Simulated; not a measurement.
## CdH2S2: complex band structure

Wanted: the relaxed cell of CdH2S2, its band edges and its decay constants. It is built by putting S for O in the CdH2O2 structure of space group P1, with the volume rescaled by atomic radii. The parent structure comes from the Materials Project.

Calculated with an electronic-structure code; LDA DFT, plane waves, PAW files, in the first sound run; inputs show where later runs differ.

This is a report of a sequence of runs, with most program output left out.

The structure was built from a prototype and need not be the compound's stable phase.

**1. The structure**

The cell holds 10 atoms: 2 Cd, 4 H and 4 S. Cell: a = 3.864 Å, b = 6.417 Å, c = 6.811 Å, α = 117.5°, β = 105.8°, γ = 91.2°. It derives from CdH2O2. S for O in the CdH2O2 structure of space group P1.

**2. Relaxing the new crystal**

The substituted atoms don't fit the parent's cell, so cell and atoms relax together. A small smearing keeps the run stable in case the gap closes on the way.

The input, input.yaml:

```yaml
crystal:
  lattice:
    - [3.863870039, 0.0, 0.0]
    - [-0.1358053838, 6.4152822452, 0.0]
    - [-1.8505496945, -3.1801052613, 5.7318276948]
  atoms:
    - { symbol: Cd, position: [0.1715318, 0.15317279, 0.31448616] }
    - { symbol: Cd, position: [0.86394922, 0.84254108, 0.69889994] }
    - { symbol: H, position: [0.52710469, 0.72146226, 0.01288351] }
    - { symbol: H, position: [0.35882396, 0.32026176, 0.00175026] }
    - { symbol: H, position: [0.88324759, 0.37538458, 0.72971879] }
    - { symbol: H, position: [0.16204356, 0.65266803, 0.28255553] }
    - { symbol: S, position: [0.5285863, 0.88884114, 0.00802117] }
    - { symbol: S, position: [0.07731351, 0.31117879, 0.00394816] }
    - { symbol: S, position: [0.80081432, 0.39603256, 0.57127453] }
    - { symbol: S, position: [0.23739505, 0.83033701, 0.44070695] }
kpoints:
  mp_grid: { grid: [6, 4, 4] }
scf:
  occupations: { method: gaussian, width: 0.03 }
hamiltonian:
  xc: lda
output:
  forces: true
  stress: true
relax:
  f_tol: 0.02
  max_steps: 60
  cell: {}
```

Run with:

```sh
$ dft run input.yaml --threads 2 --pin off --max-ram 4096MiB --backend cpu --events-out ev --progress --plain --runs-dir out
```

Run time: 2.2 min. Hardware: 2 threads of Intel Xeon Platinum 8488C (Sapphire Rapids), shared host; peak memory 0.58 GiB.

The steps of the relaxation:

```tsv
step	energy less that of the first step (eV)	largest force component (eV/Å)	pressure (GPa)	volume (Å³)
1	0.0000	13.5292	25.88	142.08
2	-4.8288	4.5803	7.56	157.12
3	-5.7825	1.1393	1.06	161.66
4	-5.9118	1.1028	0.40	153.53
5	-5.9374	0.6628	-0.29	156.86
6	-5.8828	0.3629	0.33	155.52
7	-5.9610	0.2329	0.02	156.47
8	-5.9648	0.0854	-0.11	157.09
9	-5.9672	0.0246	0.01	156.49
10	-5.9666	0.0492	-0.15	156.85
11	-5.9676	0.0070	0.01	156.45
12*	-5.9749	0.0094	0.00	156.45
```

Relaxation steps marked * repeat the geometry before them on a plane-wave basis chosen anew for their cell, so energy and pressure can jump there. Relaxation steps 6, 10 were tried and not accepted.

```tsv
cell as run	before	after	change
a (Å)	3.864	3.905	+1.1 %
b (Å)	6.417	6.586	+2.6 %
c (Å)	6.811	7.194	+5.6 %
α (°)	117.45	117.37	-0.1 %
β (°)	105.77	105.97	+0.2 %
γ (°)	91.21	89.51	-1.9 %
volume (Å³/atom)	14.21	15.64	+10.1 %
```

The atoms that moved most (Å, as changes of fractional coordinates times the final cell):

```tsv
atom	dx	dy	dz	length
H3	0.233	-0.363	-0.038	0.433
S10	-0.003	0.212	0.280	0.351
S9	0.002	0.208	-0.276	0.345
S8	-0.231	-0.056	0.015	0.238
H6	-0.036	0.005	0.154	0.159
H5	-0.028	0.010	-0.151	0.154
H4	0.002	0.144	0.028	0.147
S7	0.024	-0.132	-0.010	0.134
```

Numbers from this step:

* free energy: -19779.4242 eV
* Fermi energy: 6.428 eV
* pressure: 0.004617 GPa

The largest force component on a free atom ends at 0.0094 eV/Å.

**3. Band edges**

The energy window and the wavevectors of the next steps follow from the band edges, so these are searched first, off the mesh as well.

The input, input.yaml:

```yaml
crystal:
  lattice:
    - [3.9048123031, 0.0576675209, -0.0043660485]
    - [-0.0414975423, 6.585361842, -0.0147303863]
    - [-1.9240976959, -3.3063370602, 6.0928782363]
  atoms:
    - { symbol: Cd, position: [0.16756754, 0.1409870144, 0.2971882081] }
    - { symbol: Cd, position: [0.8770460577, 0.850131396, 0.7156743476] }
    - { symbol: H, position: [0.5829234285, 0.6625685761, 0.0064639081] }
    - { symbol: H, position: [0.3619656344, 0.3445191519, 0.0064560968] }
    - { symbol: H, position: [0.8637067789, 0.3645853511, 0.7049059804] }
    - { symbol: H, position: [0.1654284076, 0.6661988155, 0.3079252528] }
    - { symbol: S, position: [0.5337979177, 0.8679922001, 0.0064141383] }
    - { symbol: S, position: [0.0193741506, 0.3043971294, 0.0063886104] }
    - { symbol: S, position: [0.7791939839, 0.4050661099, 0.5260639542] }
    - { symbol: S, position: [0.2598061005, 0.8854342555, 0.4867645034] }
kpoints:
  mp_grid: { grid: [6, 4, 4] }
  band_path: { path: [VBM, CBM], npoints: 30 }
scf:
  occupations: { method: fixed }
hamiltonian:
  xc: lda
output:
  eigenvalues: true
  write_potential: true
  write_density: true
  volumetric_format: npy
  elf: true
```

The job ended after 2 min (2 threads; peak memory 0.78 GiB).

Numbers from this step:

```yaml
fermi_energy: 5.514 eV
gap_on_the_k_mesh: 1.828 eV
gap_on_path: 1.828 eV, by band count; negative where bands overlap
direct_gap_on_path: 1.883 eV
edge_places_on_path: 0, 0.5164 1/A along the path
```

Electronic bands along the path, in eV, zero at the Fermi level (highest filled level under fixed occupations); v1 is the highest filled band, c1 the lowest empty one:

```tsv
point	v4	v3	v2	v1	c1	c2	c3	c4
VBM	-1.18	-0.26	-0.15	0.00	2.71	3.74	4.00	4.37
halfway	-1.09	-0.52	-0.20	-0.04	2.63	2.79	3.61	4.43
CBM	-0.97	-0.71	-0.60	-0.06	1.83	2.71	3.54	4.09
```

Valence density in the ab plane at fractional z = 0.006, with atoms of H and S within 0.2 Å of it. It is the smooth field of the valence electrons, not physical close to the nuclei.

Ten even steps from '0' (0.0 e/Å³) to '9' (1.4 e/Å³), each cell a mean:
```
00012466664210
00013675675310
00014761376310
00013663475210
00012578874200
00001358963100
00000137962100
00000126952000
00000013421000
00000000100000
00000000000000
11100000000011
44321100000124
76554420001257
56889941001477
13898731001475
45764310001366
77642100001257
55321000000134
22110000000012
11000000000001
00000011110000
00001223321100
```
Columns run along a (3.9 Å), rows up along b (6.6 Å). Atoms in or near the plane, at fractional coordinates: H at (0.58, 0.66), H at (0.36, 0.34), S at (0.53, 0.87), S at (0.02, 0.30).

Electrostatic potential energy in the ab plane at fractional z = 0.006, with atoms of H and S within 0.2 Å of it. With pseudopotentials it is smooth inside the atoms' cores, unlike the true potential.

Ten even steps from '_' (-34 eV) to '@' (11 eV), each cell a mean:
```
@@@@@@@@%%**--....==##@@@@@@
@@@@@@@@##--______..++%%@@@@
@@@@@@@@##::__::::__==%%@@@@
@@@@@@@@##::__....__==%%@@@@
@@@@@@@@%%++..____::**%%@@@@
@@@@@@@@@@%%**====**%%@@@@@@
@@@@@@@@@@@@%%==..++%%@@@@@@
@@@@@@@@@@@@%%::__--%%@@@@@@
@@@@@@@@@@@@%%++--**%%@@@@@@
@@@@@@@@@@@@@@%%%%%%@@@@@@@@
@@@@@@@@@@@@@@@@@@@@@@@@@@@@
@@@@@@@@@@@@@@@@@@@@@@@@@@@@
**##%%%%%%%%@@@@@@@@@@@@%%##
..::++##**++##@@@@@@@@%%**--
..__..==..__--%%@@@@%%##::__
::..__==--..==%%@@@@%%**....
..__..++####%%@@@@@@%%**..__
__..--##%%@@@@@@@@@@@@##==..
++++##%%@@@@@@@@@@@@@@%%##**
%%%%@@@@@@@@@@@@@@@@@@@@@@%%
@@@@@@@@@@@@@@@@@@@@@@@@@@@@
@@@@@@@@@@@@@@%%%%@@@@@@@@@@
@@@@@@@@@@%%##**##%%@@@@@@@@
```
Columns run along a (3.9 Å; values clipped at the 3rd and 97th percentile), rows up along b (6.6 Å). Atoms in or near the plane, at fractional coordinates: H at (0.58, 0.66), H at (0.36, 0.34), S at (0.53, 0.87), S at (0.02, 0.30).

ELF in the ab plane at fractional z = 0.006, with atoms of H and S within 0.2 Å of it. It is the smooth field of the valence electrons, not physical close to the nuclei.

Values, 23 rows by 14 columns, each cell a mean:
```
0.07 0.08 0.18 0.45 0.74 0.84 0.80 0.69 0.75 0.86 0.85 0.69 0.35 0.14
0.08 0.10 0.28 0.64 0.85 0.87 0.69 0.33 0.46 0.80 0.89 0.80 0.50 0.21
0.08 0.11 0.37 0.72 0.88 0.84 0.49 0.03 0.12 0.62 0.85 0.81 0.56 0.24
0.07 0.10 0.37 0.70 0.84 0.80 0.48 0.12 0.18 0.56 0.77 0.73 0.51 0.22
0.05 0.08 0.29 0.59 0.73 0.75 0.67 0.60 0.65 0.73 0.72 0.61 0.39 0.16
0.03 0.05 0.17 0.40 0.57 0.69 0.80 0.90 0.93 0.88 0.74 0.52 0.26 0.09
0.02 0.02 0.08 0.22 0.41 0.66 0.85 0.97 0.98 0.95 0.83 0.52 0.18 0.05
0.01 0.01 0.02 0.08 0.24 0.60 0.89 0.99 1.00 0.99 0.87 0.47 0.10 0.03
0.03 0.02 0.02 0.03 0.10 0.41 0.79 0.97 0.99 0.96 0.71 0.26 0.05 0.03
0.19 0.15 0.08 0.04 0.03 0.10 0.32 0.65 0.73 0.55 0.24 0.08 0.09 0.15
0.52 0.43 0.28 0.16 0.09 0.05 0.06 0.14 0.18 0.12 0.08 0.15 0.34 0.49
0.77 0.68 0.53 0.43 0.38 0.28 0.15 0.05 0.04 0.07 0.21 0.50 0.74 0.81
0.86 0.78 0.70 0.70 0.77 0.79 0.61 0.20 0.06 0.15 0.49 0.79 0.89 0.90
0.80 0.73 0.77 0.85 0.94 0.97 0.93 0.45 0.10 0.22 0.63 0.86 0.92 0.90
0.33 0.36 0.73 0.92 0.98 0.99 0.99 0.60 0.13 0.24 0.67 0.86 0.86 0.67
0.03 0.11 0.63 0.91 0.97 0.99 0.98 0.56 0.12 0.23 0.64 0.81 0.72 0.33
0.21 0.28 0.62 0.80 0.86 0.90 0.83 0.34 0.07 0.19 0.56 0.76 0.72 0.45
0.70 0.70 0.72 0.71 0.67 0.62 0.46 0.13 0.04 0.14 0.45 0.71 0.80 0.78
0.87 0.84 0.75 0.60 0.41 0.24 0.12 0.03 0.02 0.07 0.26 0.55 0.77 0.85
0.77 0.74 0.60 0.39 0.19 0.07 0.04 0.03 0.03 0.04 0.09 0.27 0.54 0.70
0.44 0.42 0.30 0.16 0.08 0.07 0.10 0.15 0.15 0.11 0.07 0.10 0.22 0.35
0.14 0.14 0.11 0.09 0.15 0.29 0.42 0.51 0.52 0.43 0.28 0.14 0.10 0.12
0.08 0.08 0.10 0.19 0.41 0.63 0.70 0.73 0.75 0.74 0.62 0.37 0.16 0.09
```
Columns run along a (3.9 Å), rows up along b (6.6 Å). Atoms in or near the plane, at fractional coordinates: H at (0.58, 0.66), H at (0.36, 0.34), S at (0.53, 0.87), S at (0.02, 0.30).

The searched edges give 1.83 eV, as on the mesh.

**4. Decaying states in the gap, plane (010), k-mesh 4×6×4**

This step: LDA DFT, plane waves, PAW files; complex bands by layer matching along the plane's normal.

The same crystal is laid in a cell whose first two vectors span the (010) plane (indices of the standard conventional cell, whose axes can be ordered otherwise than in the bulk input). At fixed energy and wavevector in the plane the solver finds all kz, real and complex. A few wavevectors are listed, (0, 0), (-0.5, 0) and (0.5, 0) (two of them one point) in units of the plane's reciprocal vectors; the slowest state needn't be among them.

The input, input.yaml:

```yaml
crystal:
  lattice:
    - [7.194246444, 0.0, 0.0]
    - [-1.074540673, 3.754499443, 0.0]
    - [-3.02788224, -0.808575677, 5.791982747]
  atoms:
    - { symbol: Cd, position: [0.2971882081, 0.16756754, 0.1409870144] }
    - { symbol: Cd, position: [0.7156743476, 0.8770460577, 0.850131396] }
    - { symbol: H, position: [0.0064639081, 0.5829234285, 0.6625685761] }
    - { symbol: H, position: [0.0064560968, 0.3619656344, 0.3445191519] }
    - { symbol: H, position: [0.7049059804, 0.8637067789, 0.3645853511] }
    - { symbol: H, position: [0.3079252528, 0.1654284076, 0.6661988155] }
    - { symbol: S, position: [0.0064141383, 0.5337979177, 0.8679922001] }
    - { symbol: S, position: [0.0063886104, 0.0193741506, 0.3043971294] }
    - { symbol: S, position: [0.5260639542, 0.7791939839, 0.4050661099] }
    - { symbol: S, position: [0.4867645034, 0.2598061005, 0.8854342555] }
kpoints:
  mp_grid: { grid: [4, 6, 4] }
scf:
  occupations: { method: fixed }
hamiltonian:
  xc: lda
output:
  eigenvalues: true
  transmission:
    leads: [[0, 0]]
    kpoints: [[0.0, 0.0], [-0.5, 0.0], [0.5, 0.0]]
    e_range: [-1.0, 2.83]
    de: 0.1
```

Wall time 44 s (2 threads); peak memory 0.86 GiB; 86 s of CPU time.

Numbers from this step:

- level to which the leads are filled: 0.9140 eV from the Fermi level
- decay constant at the filling level, zone centre: 0.1925 Å⁻¹
- decay constant at the filling level, slowest listed point: 0.1925 Å⁻¹

K parallel (0, 0); values up to 1.5 1/Å, a degenerate pair printed once or twice; energies at which all values exceed this have no row. Im kz of the slowest decaying states against energy, zero at the highest filled level on the SCF mesh:

```tsv
energy (eV)	decay 1 (Å⁻¹)	decay 2 (Å⁻¹)	decay 3 (Å⁻¹)	decay 4 (Å⁻¹)
-1.00	0.145	0.514	0.589	0.848
-0.80	0.0887	0.290	0.473	0.842
-0.60	0.0106	0.192	0.243	0.289
-0.40	0.166	0.259	0.350	0.459
-0.20	0.214	0.280	0.387	0.400
0.00	0.253	0.272	0.332	0.742
0.10	0.250	0.278	0.458	0.753
0.30	0.227	0.313	0.574	0.723
0.50	0.215	0.335	0.654	0.691
0.70	0.205	0.351	0.654	0.723
0.90	0.193	0.366	0.612	0.783
1.10	0.177	0.380	0.560	0.723
1.30	0.156	0.398	0.490	0.711
1.50	0.128	0.407	0.419	0.706
1.70	0.0831	0.364	0.416	0.703
1.80	0.0396	0.348	0.410	0.702
2.00	0.315	0.394	0.699	0.738
2.20	0.276	0.374	0.696	0.697
2.40	0.225	0.350	0.628	0.692
2.60	0.139	0.322	0.570	0.687
2.80	0.292	0.510	0.682	0.719
```

K parallel (-0.5, 0); values up to 1.5 1/Å, a degenerate pair printed once or twice; energies at which all values exceed this have no row. The Im kz of the slowest decaying states by energy, zero at the highest filled level on the SCF mesh:

```tsv
energy (eV)	decay 1 (Å⁻¹)	decay 2 (Å⁻¹)	decay 3 (Å⁻¹)	decay 4 (Å⁻¹)
-1.00	0.157	0.184	0.198	0.479
-0.80	0.112	0.138	0.266	0.510
-0.70	0.112	0.289	0.522	0.831
-0.50	0.108	0.325	0.542	0.851
-0.40	0.161	0.339	0.550	0.862
-0.20	0.144	0.213	0.365	0.554
-0.10	0.0830	0.230	0.239	0.384
0.00	0.0164	0.142	0.246	0.348
0.10	0.180	0.258	0.262	0.373
0.20	0.208	0.269	0.307	0.383
0.40	0.249	0.288	0.361	0.398
0.50	0.266	0.295	0.378	0.407
0.70	0.292	0.309	0.393	0.431
0.80	0.302	0.315	0.396	0.445
1.00	0.320	0.325	0.396	0.468
1.10	0.328	0.329	0.395	0.478
1.30	0.337	0.340	0.390	0.495
1.40	0.340	0.344	0.387	0.503
1.60	0.345	0.349	0.378	0.516
1.70	0.348	0.349	0.373	0.521
1.90	0.337	0.352	0.370	0.516
2.00	0.325	0.353	0.370	0.501
2.20	0.292	0.358	0.370	0.464
2.30	0.270	0.361	0.369	0.441
2.50	0.206	0.367	0.377	0.546
2.60	0.155	0.363	0.366	0.547
2.80	0.323	0.361	0.549	0.624
```

K parallel (0.5, 0); values up to 1.5 1/Å, a degenerate pair printed once or twice; energies at which all values exceed this have no row. Table of Im kz of the slowest decaying states by energy, zero at the highest filled level on the SCF mesh:

```tsv
energy (eV)	decay 1 (Å⁻¹)	decay 2 (Å⁻¹)	decay 3 (Å⁻¹)	decay 4 (Å⁻¹)
-1.00	0.157	0.184	0.198	0.479
-0.80	0.112	0.138	0.266	0.510
-0.70	0.112	0.289	0.522	0.831
-0.50	0.108	0.325	0.542	0.851
-0.40	0.161	0.339	0.550	0.862
-0.20	0.144	0.213	0.365	0.554
-0.10	0.0830	0.230	0.239	0.384
0.00	0.0164	0.142	0.246	0.348
0.10	0.180	0.258	0.262	0.373
0.20	0.208	0.269	0.307	0.383
0.40	0.249	0.288	0.361	0.398
0.50	0.266	0.295	0.378	0.407
0.70	0.292	0.309	0.393	0.431
0.80	0.302	0.315	0.396	0.445
1.00	0.320	0.325	0.396	0.468
1.10	0.328	0.329	0.395	0.478
1.30	0.337	0.340	0.390	0.495
1.40	0.340	0.344	0.387	0.503
1.60	0.345	0.349	0.378	0.516
1.70	0.348	0.349	0.373	0.521
1.90	0.337	0.352	0.370	0.516
2.00	0.325	0.353	0.370	0.501
2.20	0.292	0.358	0.370	0.464
2.30	0.270	0.361	0.369	0.441
2.50	0.206	0.367	0.377	0.546
2.60	0.155	0.363	0.366	0.547
2.80	0.323	0.361	0.549	0.624
```

At the listed wavevectors the last open channel is at -0.20 eV and the next at +1.90 eV on the grid. At +0.90 eV, the grid energy nearest the filling level (the middle of the gap on the SCF mesh), the slowest state at the listed wavevectors decays with κ = 0.193 Å⁻¹, its amplitude falling by e over 5.2 Å. Through 1 nm of this crystal that state's transmission falls by exp(−2 × 0.193 Å⁻¹ × 10 Å) = 0.021.

**5. Complex bands, plane (100), k-mesh 4×4×6**

The same for the (100) plane, at (0, 0) and (0, -0.5), to see how the decay depends on direction.

The input, input.yaml:

```yaml
crystal:
  lattice:
    - [6.585509063, 0.0, 0.0]
    - [-3.307767225, 6.388728973, 0.0]
    - [0.033070441, -1.192900987, 3.718440172]
  atoms:
    - { symbol: Cd, position: [0.1409870144, 0.2971882081, 0.16756754] }
    - { symbol: Cd, position: [0.850131396, 0.7156743476, 0.8770460577] }
    - { symbol: H, position: [0.6625685761, 0.0064639081, 0.5829234285] }
    - { symbol: H, position: [0.3445191519, 0.0064560968, 0.3619656344] }
    - { symbol: H, position: [0.3645853511, 0.7049059804, 0.8637067789] }
    - { symbol: H, position: [0.6661988155, 0.3079252528, 0.1654284076] }
    - { symbol: S, position: [0.8679922001, 0.0064141383, 0.5337979177] }
    - { symbol: S, position: [0.3043971294, 0.0063886104, 0.0193741506] }
    - { symbol: S, position: [0.4050661099, 0.5260639542, 0.7791939839] }
    - { symbol: S, position: [0.8854342555, 0.4867645034, 0.2598061005] }
kpoints:
  mp_grid: { grid: [4, 4, 6] }
scf:
  occupations: { method: fixed }
hamiltonian:
  xc: lda
output:
  eigenvalues: true
  transmission:
    leads: [[0, 0]]
    kpoints: [[0.0, 0.0], [0.0, -0.5]]
    e_range: [-1.0, 2.83]
    de: 0.08
```

The job ended after 77 s (2 threads; peak memory 1.3 GiB; 2.5 min of CPU time).

Numbers from this step:

```yaml
decay_constant_at_the_filling_level_zone_centre: 0.1848 Å⁻¹
decay_constant_at_the_filling_level_slowest_listed_point: 0.1848 Å⁻¹
```

K parallel (0, 0); values up to 1.5 1/Å, a degenerate pair printed once or twice; energies at which all values exceed this have no row. Im kz of the slowest decaying states against energy, zero at the highest filled level on the SCF mesh:

```tsv
energy (eV)	decay 1 (Å⁻¹)	decay 2 (Å⁻¹)	decay 3 (Å⁻¹)	decay 4 (Å⁻¹)
-1.00	0.0310	0.0403	0.202	0.238
-0.84	0.0618	0.0693	0.260	0.376
-0.60	0.007	0.299	0.440	0.668
-0.44	0.0233	0.302	0.440	0.680
-0.28	0.0710	0.300	0.431	0.692
-0.04	0.0423	0.0605	0.117	0.293
0.12	0.125	0.206	0.290	0.329
0.28	0.159	0.268	0.288	0.423
0.52	0.183	0.288	0.349	0.402
0.68	0.189	0.290	0.390	0.401
0.92	0.185	0.293	0.366	0.473
1.08	0.176	0.293	0.354	0.517
1.24	0.162	0.289	0.344	0.559
1.48	0.130	0.275	0.335	0.605
1.64	0.0982	0.261	0.330	0.575
1.80	0.0388	0.245	0.325	0.532
2.04	0.215	0.317	0.461	0.597
2.20	0.190	0.310	0.412	0.589
2.36	0.160	0.302	0.362	0.578
2.60	0.0911	0.283	0.287	0.559
2.76	0.222	0.267	0.281	0.524
```

K parallel (0, 0). The Re kz of states that move upwards by energy, zero at the highest filled level on the SCF mesh:

```tsv
energy (eV)	channel 1 (Å⁻¹)	channel 2 (Å⁻¹)	channel 3 (Å⁻¹)	channel 4 (Å⁻¹)
-1.00	-0.460	-0.186	-	-
-0.76	-0.703	-0.282	-	-
-0.44	-0.542	0.143	-	-
-0.20	-0.415	0.471	-	-
-0.04	-	-	-	-
0.04	-	-	-	-
0.36	-	-	-	-
0.60	-	-	-	-
0.92	-	-	-	-
1.16	-	-	-	-
1.40	-	-	-	-
1.72	-	-	-	-
1.96	0.0864	-	-	-
2.20	0.150	-	-	-
2.52	0.213	-	-	-
2.76	0.0666	0.256	-	-
```

K parallel (0, -0.5); values up to 1.5 1/Å, a degenerate pair printed once or twice; energies at which all values exceed this have no row. Table of Im kz of the slowest decaying states by energy, zero at the highest filled level on the SCF mesh:

```tsv
energy (eV)	decay 1 (Å⁻¹)	decay 2 (Å⁻¹)	decay 3 (Å⁻¹)	decay 4 (Å⁻¹)
-1.00	0.0572	0.289	0.296	0.369
-0.84	0.300	0.304	0.456	0.688
-0.60	0.0688	0.315	0.409	0.542
-0.44	0.322	0.442	0.508	0.679
-0.28	0.327	0.466	0.469	0.698
-0.04	0.0264	0.164	0.331	0.450
0.12	0.0864	0.141	0.186	0.305
0.28	0.128	0.191	0.210	0.330
0.52	0.167	0.238	0.241	0.325
0.68	0.185	0.254	0.266	0.320
0.92	0.206	0.271	0.295	0.309
1.08	0.217	0.280	0.301	0.311
1.24	0.226	0.288	0.291	0.325
1.48	0.234	0.275	0.294	0.343
1.64	0.235	0.264	0.297	0.354
1.80	0.229	0.257	0.299	0.364
2.04	0.206	0.254	0.298	0.380
2.20	0.183	0.254	0.295	0.374
2.36	0.154	0.253	0.291	0.365
2.60	0.0882	0.250	0.281	0.321
2.76	0.249	0.262	0.271	0.337
```

At the listed wavevectors the last open channel is at -0.04 eV and the next at +1.88 eV on the grid. At +0.92 eV, the grid energy nearest the filling level (the middle of the gap on the SCF mesh), the slowest state at the listed wavevectors decays with κ = 0.185 Å⁻¹, its amplitude falling by e over 5.4 Å; the first such run, plane (010), gave 0.193 Å⁻¹.

(Continued in part 2 of 2.)

[Logs are printed without paths, hosts, clocks, repeated set-up lines and the standing remarks that a program may print on its own settings, such as how far it seeks lower states.]

[Hosts, paths, dates, database ids (printed as entryN), source tags and the programs' standing remarks are cut or masked in the printed files.]
